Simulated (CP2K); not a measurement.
## Near-edge X-ray absorption of 2-methoxyfuran by TDDFT

Where do the core excitations of 2-methoxyfuran lie (C K edge), and which settings decide that?

Method: linear-response TDDFT with core-valence separation, all-electron GAPW, in CP2K 2026.2.

This is a report of a sequence of runs, with most program output left out.

### 1. The starting structure

Bond lengths: C1–O2 1.420 Å, O2–C3 1.329 Å, C3–C4 1.379 Å, C4–C5 1.417 Å, C5–C6 1.375 Å, C3–O7 1.361 Å, C6–O7 1.358 Å, C1–H8 1.094 Å, C1–H9 1.095 Å, C1–H10 1.095 Å, C4–H11 1.080 Å, C5–H12 1.081 Å, C6–H13 1.081 Å. Angles: C1–O2–C3 115.3°, O2–C1–H8 108.1°, O2–C1–H9 111.0°, O2–C1–H10 111.0°, H8–C1–H9 108.1°, H8–C1–H10 108.1°, H9–C1–H10 110.5°, O2–C3–C4 136.6°, O2–C3–O7 113.4°, C4–C3–O7 110.0°, C3–C4–C5 106.4°, C3–C4–H11 126.5°, C5–C4–H11 127.2°, C4–C5–C6 106.1°.

### 2. Geometry

The start structure is a rough guess, built from the bonding pattern.

run.inp

```
&GLOBAL
  PROJECT mol
  RUN_TYPE GEO_OPT
  PRINT_LEVEL LOW
  PREFERRED_DIAG_LIBRARY SCALAPACK
&END GLOBAL
&MOTION
  &GEO_OPT
    OPTIMIZER BFGS
    MAX_ITER 60
    MAX_FORCE 6.0E-4
    MAX_DR 6.0E-3
    RMS_DR 3.0E-3
  &END GEO_OPT
&END MOTION
&FORCE_EVAL
  &DFT
    BASIS_SET_FILE_NAME BASIS_MOLOPT_UZH
    POTENTIAL_FILE_NAME POTENTIAL_UZH
    CHARGE 0
    &MGRID
      CUTOFF 320
      REL_CUTOFF 40
    &END MGRID
    &SCF
      EPS_SCF 1.0E-6
      MAX_SCF 60
    &END SCF
    &XC
      &XC_FUNCTIONAL PBE
      &END XC_FUNCTIONAL
    &END XC
  &END DFT
  &SUBSYS
    &CELL
      ABC 14 14 14
      PERIODIC XYZ
    &END CELL
    &TOPOLOGY
      &CENTER_COORDINATES
      &END CENTER_COORDINATES
    &END TOPOLOGY
    &COORD
      C    -2.289700    0.034500    0.216200
      O    -1.268600   -0.947900    0.128200
      C    -0.033300   -0.473400    0.007300
      C     0.561300    0.769400   -0.059800
      C     1.953700    0.539300   -0.189400
      C     2.115600   -0.826100   -0.192800
      O     0.914100   -1.446900   -0.073800
      H    -3.250200   -0.480600    0.311500
      H    -2.322100    0.648900   -0.690100
      H    -2.152700    0.664500    1.101700
      H     0.058600    1.724200   -0.020600
      H     2.741100    1.275200   -0.270300
      H     2.972400   -1.480900   -0.268100
    &END COORD
    &KIND C
      BASIS_SET TZV2P-MOLOPT-PBE-GTH-q4
      POTENTIAL GTH-PBE-q4
    &END KIND
    &KIND O
      BASIS_SET TZV2P-MOLOPT-PBE-GTH-q6
      POTENTIAL GTH-PBE-q6
    &END KIND
    &KIND H
      BASIS_SET TZV2P-MOLOPT-PBE-GTH-q1
      POTENTIAL GTH-PBE-q1
    &END KIND
  &END SUBSYS
&END FORCE_EVAL
```

Started as:

```sh
OMP_NUM_THREADS=2 cp2k.psmp -i run.inp -o run.out
```

Elapsed: 6.6 min, on 2 threads of Arm Neoverse V1, shared host; peak memory 1.6 GiB.

The optimisation converged. Bond lengths (Å): C1–O2 1.438, O2–C3 1.347, C3–C4 1.372, C3–O7 1.363, C4–C5 1.440, C5–C6 1.362, C6–O7 1.392, C–H 1.082 to 1.101.

### 3. C K edge, PBEh(45%), aug-cc-pVDZ

One atom of each bonding pattern is excited: C1 (bonded to O and 3 H), C3 (bonded to C and 2 O), C4 (bonded to 2 C and H), C5 (bonded to 2 C and H) and C6 (bonded to C, O and H).

run.inp

```
&GLOBAL
  PROJECT mol
  RUN_TYPE ENERGY
  PRINT_LEVEL LOW
  PREFERRED_DIAG_LIBRARY SCALAPACK
&END GLOBAL
&FORCE_EVAL
  &DFT
    BASIS_SET_FILE_NAME EMSL_BASIS_SETS
    POTENTIAL_FILE_NAME POTENTIAL
    AUTO_BASIS RI_XAS MEDIUM
    CHARGE 0
    &MGRID
      CUTOFF 300
      REL_CUTOFF 50
      NGRIDS 5
    &END MGRID
    &QS
      METHOD GAPW
    &END QS
    &POISSON
      PERIODIC NONE
      PSOLVER WAVELET
    &END POISSON
    &SCF
      SCF_GUESS ATOMIC
      EPS_SCF 1.0E-07
      MAX_SCF 60
    &END SCF
    &XC
      &XC_FUNCTIONAL
        &HYB_GGA_XC_PBEH
          _BETA 0.45
        &END HYB_GGA_XC_PBEH
      &END XC_FUNCTIONAL
      &HF
        FRACTION 0.45
        &MEMORY
          MAX_MEMORY 4800
        &END MEMORY
      &END HF
    &END XC
    &XAS_TDP
      &DONOR_STATES
        DEFINE_EXCITED BY_INDEX
        ATOM_LIST 1 3 4 5 6
        STATE_TYPES 1s 1s 1s 1s 1s
        N_SEARCH 7
        LOCALIZE
      &END DONOR_STATES
      TAMM_DANCOFF T
      N_EXCITED 30
      GRID C 150 200
      &KERNEL
        RI_REGION 3
        &XC_FUNCTIONAL
          &HYB_GGA_XC_PBEH
            _BETA 0.45
          &END HYB_GGA_XC_PBEH
        &END XC_FUNCTIONAL
        &EXACT_EXCHANGE
          FRACTION 0.45
        &END EXACT_EXCHANGE
      &END KERNEL
    &END XAS_TDP
    &LOCALIZE
    &END LOCALIZE
  &END DFT
  &SUBSYS
    &CELL
      ABC 15 15 15
      PERIODIC NONE
    &END CELL
    &TOPOLOGY
      &CENTER_COORDINATES
      &END CENTER_COORDINATES
    &END TOPOLOGY
    &COORD
      C    -2.289008    0.075309    0.203357
      O    -1.294113   -0.959523    0.116699
      C    -0.035279   -0.492359    0.003654
      C     0.536681    0.752804   -0.064462
      C     1.951063    0.510440   -0.178706
      C     2.128386   -0.839809   -0.170990
      O     0.898824   -1.482546   -0.058698
      H    -3.249479   -0.440169    0.295061
      H    -2.280399    0.698115   -0.704080
      H    -2.113688    0.707050    1.087438
      H     0.028131    1.708179   -0.039718
      H     2.732553    1.258410   -0.257302
      H     2.986330   -1.495901   -0.232254
    &END COORD
    &KIND C
      BASIS_SET aug-cc-pVDZ
      POTENTIAL ALL
    &END KIND
    &KIND O
      BASIS_SET aug-cc-pVDZ
      POTENTIAL ALL
    &END KIND
    &KIND H
      BASIS_SET aug-cc-pVDZ
      POTENTIAL ALL
    &END KIND
  &END SUBSYS
&END FORCE_EVAL
```

Elapsed: 2.1 min, on 2 threads; peak memory 2.9 GiB; 3.8 min of CPU time.

215 basis functions. The leading line of an atom is its first one with 35 % of the strongest within 2.5 eV of its lowest line over the strength cut. The first lines with a strength over 0.0015, states within 0.01 eV together:

```csv
atom,energy (eV),states,"strength, one atom"
C1 (bonded to O and 3 H),285.02,1,0.0423
,286.16,1,0.0254
,286.19,1,0.0259
,287.15,1,0.0028
,287.39,1,0.0037
,287.82,1,0.0020
,287.88,1,0.0106
C3 (bonded to C and 2 O),284.54,1,0.0656
,287.43,1,0.0035
,287.82,1,0.0082
,288.15,1,0.0060
,288.16,1,0.0029
,288.82,1,0.0133
,288.98,1,0.0139
C4 (bonded to 2 C and H),282.81,1,0.0398
,283.98,1,0.0080
,284.17,1,0.0099
,284.88,1,0.0033
,284.98,1,0.0021
,285.17,1,0.0017
,285.88,1,0.0016
C5 (bonded to 2 C and H),282.04,1,0.0497
,284.23,1,0.0094
,285.12,1,0.0061
,286.03,1,0.0050
,286.32,1,0.0019
,286.62,1,0.0045
,286.98,1,0.0026
"C6 (bonded to C, O and H)",282.92,1,0.0515
,285.43,1,0.0160
,285.95,1,0.0151
,286.30,1,0.0059
,286.59,1,0.0016
,286.93,1,0.0040
,286.97,1,0.0029
```

On this uncorrected scale the thresholds (GW2X ionisation energy less its shift, from the run below) lie at C1 287.6, C3 289.0, C4 285.8, C5 286.0 and C6 287.2 eV; lines above them are discretised continuum.

Broadened with Gaussians of full width 0.5 eV, alike atoms added (oscillator strength per eV; rows of zeros left out):

```csv
E (eV),sum,C1,C3,C4
281.50,0.004,0.000,0.000,0.000
281.75,0.036,0.000,0.000,0.000
282.00,0.091,0.000,0.000,0.000
282.25,0.061,0.000,0.000,0.002
282.50,0.050,0.000,0.000,0.027
282.75,0.143,0.000,0.000,0.072
283.00,0.139,0.000,0.000,0.049
283.25,0.037,0.000,0.000,0.009
283.50,0.004,0.000,0.000,0.002
283.75,0.012,0.000,0.000,0.011
284.00,0.043,0.000,0.005,0.028
284.25,0.089,0.000,0.047,0.024
284.50,0.140,0.004,0.120,0.008
284.75,0.125,0.035,0.077,0.008
285.00,0.120,0.079,0.012,0.012
285.25,0.086,0.045,0.001,0.007
285.50,0.049,0.008,0.000,0.004
285.75,0.053,0.014,0.000,0.005
286.00,0.117,0.068,0.000,0.005
286.25,0.131,0.090,0.000,0.008
286.50,0.071,0.031,0.000,0.016
286.75,0.059,0.004,0.000,0.027
287.00,0.060,0.006,0.001,0.019
287.25,0.057,0.011,0.005,0.010
287.50,0.074,0.013,0.011,0.014
287.75,0.115,0.026,0.020,0.015
288.00,0.113,0.031,0.024,0.014
288.25,0.100,0.034,0.020,0.019
288.50,0.106,0.051,0.018,0.015
288.75,0.112,0.043,0.042,0.008
289.00,0.103,0.020,0.056,0.006
289.25,0.070,0.006,0.042,0.008
289.50,0.055,0.007,0.020,0.019
```

### 4. GW2X correction, C K edge

Changed: GW2X switched on. The orbitals of the earlier run with this functional and basis are copied in, so most of the SCF is skipped.

run.inp: that of step 3 with these lines changed.

```diff
@@ -25,3 +25,3 @@
     &SCF
-      SCF_GUESS ATOMIC
+      SCF_GUESS RESTART
       EPS_SCF 1.0E-07
@@ -64,2 +64,4 @@
       &END KERNEL
+      &GW2X
+      &END GW2X
     &END XAS_TDP
```

It took 57 s on 2 threads; peak memory 3 GiB.

The closing ENERGY line (-342.533 Ha) differs from the SCF total energy (-344.220 Ha); it is printed after the GW2X step and isn't used here.

Against PBEh(45%) in aug-cc-pVDZ, the leading lines move by +6.67 eV (C1, to 291.69), +5.57 eV (C3, to 290.11), +5.76 eV (C4, to 288.57), +6.00 eV (C5, to 288.04) and +5.81 eV (C6, to 288.73).

```
atom  GW2X shift (eV)  core ionisation energy (eV)  leading line (eV)  term value (eV)
  C1             6.66                       294.30             291.69             2.61
  C3             5.57                       294.57             290.11             4.46
  C4             5.77                       291.60             288.57             3.03
  C5             5.99                       292.00             288.04             3.96
  C6             5.81                       292.99             288.73             4.26
```

### 5. Another basis, C K edge

Changed: basis from aug-cc-pVDZ to 6-31G*.

run.inp: that of step 3 with these lines changed.

```diff
@@ -93,3 +93,3 @@
     &KIND C
-      BASIS_SET aug-cc-pVDZ
+      BASIS_SET 6-31G*
       POTENTIAL ALL
@@ -97,3 +97,3 @@
     &KIND O
-      BASIS_SET aug-cc-pVDZ
+      BASIS_SET 6-31G*
       POTENTIAL ALL
@@ -101,3 +101,3 @@
     &KIND H
-      BASIS_SET aug-cc-pVDZ
+      BASIS_SET 6-31G*
       POTENTIAL ALL
```

Wall time 64 s (2 threads); peak memory 1.8 GiB; 1.7 min of CPU time.

Against PBEh(45%) in aug-cc-pVDZ, the leading lines move by +0.21 eV (C1, to 285.23), +0.11 eV (C3, to 284.65), +0.05 eV (C4, to 282.86), +0.08 eV (C5, to 282.12) and +0.02 eV (C6, to 282.94); the strength of C1's goes from 0.0423 to 0.0549. The next line of C1 over the strength cut lies 1.53 eV higher, against 1.14.

```
                     atom  energy (eV)  states  strength, one atom
 C1 (bonded to O and 3 H)       285.23       1              0.0549
                                286.76       1              0.0236
                                286.99       1              0.0378
                                287.25       1              0.0105
 C3 (bonded to C and 2 O)       284.65       1              0.0652
                                288.51       1              0.0309
                                288.63       1              0.0033
                                288.97       1              0.0424
 C4 (bonded to 2 C and H)       282.86       1              0.0409
                                284.41       1              0.0087
                                285.39       1              0.0261
                                286.50       1              0.0025
 C5 (bonded to 2 C and H)       282.12       1              0.0494
                                285.37       1              0.0054
                                285.68       1              0.0276
                                286.86       1              0.0101
C6 (bonded to C, O and H)       282.94       1              0.0509
                                286.30       1              0.0514
                                287.06       1              0.0208
                                289.34       1              0.0030
```

### 6. Scalar relativity, C K edge

Changed: relativity from none to ZORA.

run.inp: that of step 3 with these lines changed.

```diff
@@ -29,2 +29,7 @@
     &END SCF
+    &RELATIVISTIC
+      METHOD ZORA
+      ZORA_TYPE MP
+      TRANSFORMATION ATOM
+    &END RELATIVISTIC
     &XC
```

Elapsed: 2.1 min, on 2 threads; peak memory 2.9 GiB.

Against PBEh(45%) in aug-cc-pVDZ, the leading lines move by +0.30 eV (C1, to 285.32), +0.30 eV (C3, to 284.84), +0.24 eV (C4, to 283.05), +0.21 eV (C5, to 282.25) and +0.27 eV (C6, to 283.19).

### 7. The C K edge level by level

```csv
level,exact exchange (%),C1 (eV),C3 (eV),C4 (eV),C5 (eV),C6 (eV)
PBEh(45%),45,285.02,284.54,282.81,282.04,282.92
PBEh(45%) + GW2X,45,291.69,290.11,288.57,288.04,288.73
```

Leading lines.

### 8. What came out

| Quantity | Value |
| --- | --- |
| C 1s ionisation energy, PBEh(45%) + GW2X | C1 294.30, C3 294.57, C4 291.60, C5 292.00 and C6 292.99 eV |
| C K edge, leading lines, PBEh(45%) + GW2X | C1 291.69 eV, C3 290.11 eV, C4 288.57 eV, C5 288.04 eV and C6 288.73 eV |

**Reading.** ZORA raises the C K line by 0.30 eV in this basis. At PBEh(45%) + GW2X the leading lines run from C5 (bonded to 2 C and H) to C1 (bonded to O and 3 H) over 3.65 eV. Not shown: PBE at the C K edge, which gave a spurious low root or one that runs against the share of exact exchange. Lines are vertical, at one geometry, with no vibrational structure. GW2X ionisation energies and lines can be off by 1 to 2 eV either way, and a good line position may hide errors that cancel. These values hold no scalar relativity, about 0.1 eV for C 1s. Rydberg lines, and the discretised continuum above threshold, depend on the basis and the box.

[Logs are printed without paths, hosts, clocks, repeated set-up lines and the standing remarks that a program may print on its own settings, such as how far it seeks lower states.]

[Hosts, paths, dates, database ids (printed as entryN), source tags and the programs' standing remarks are cut or masked in the printed files.]
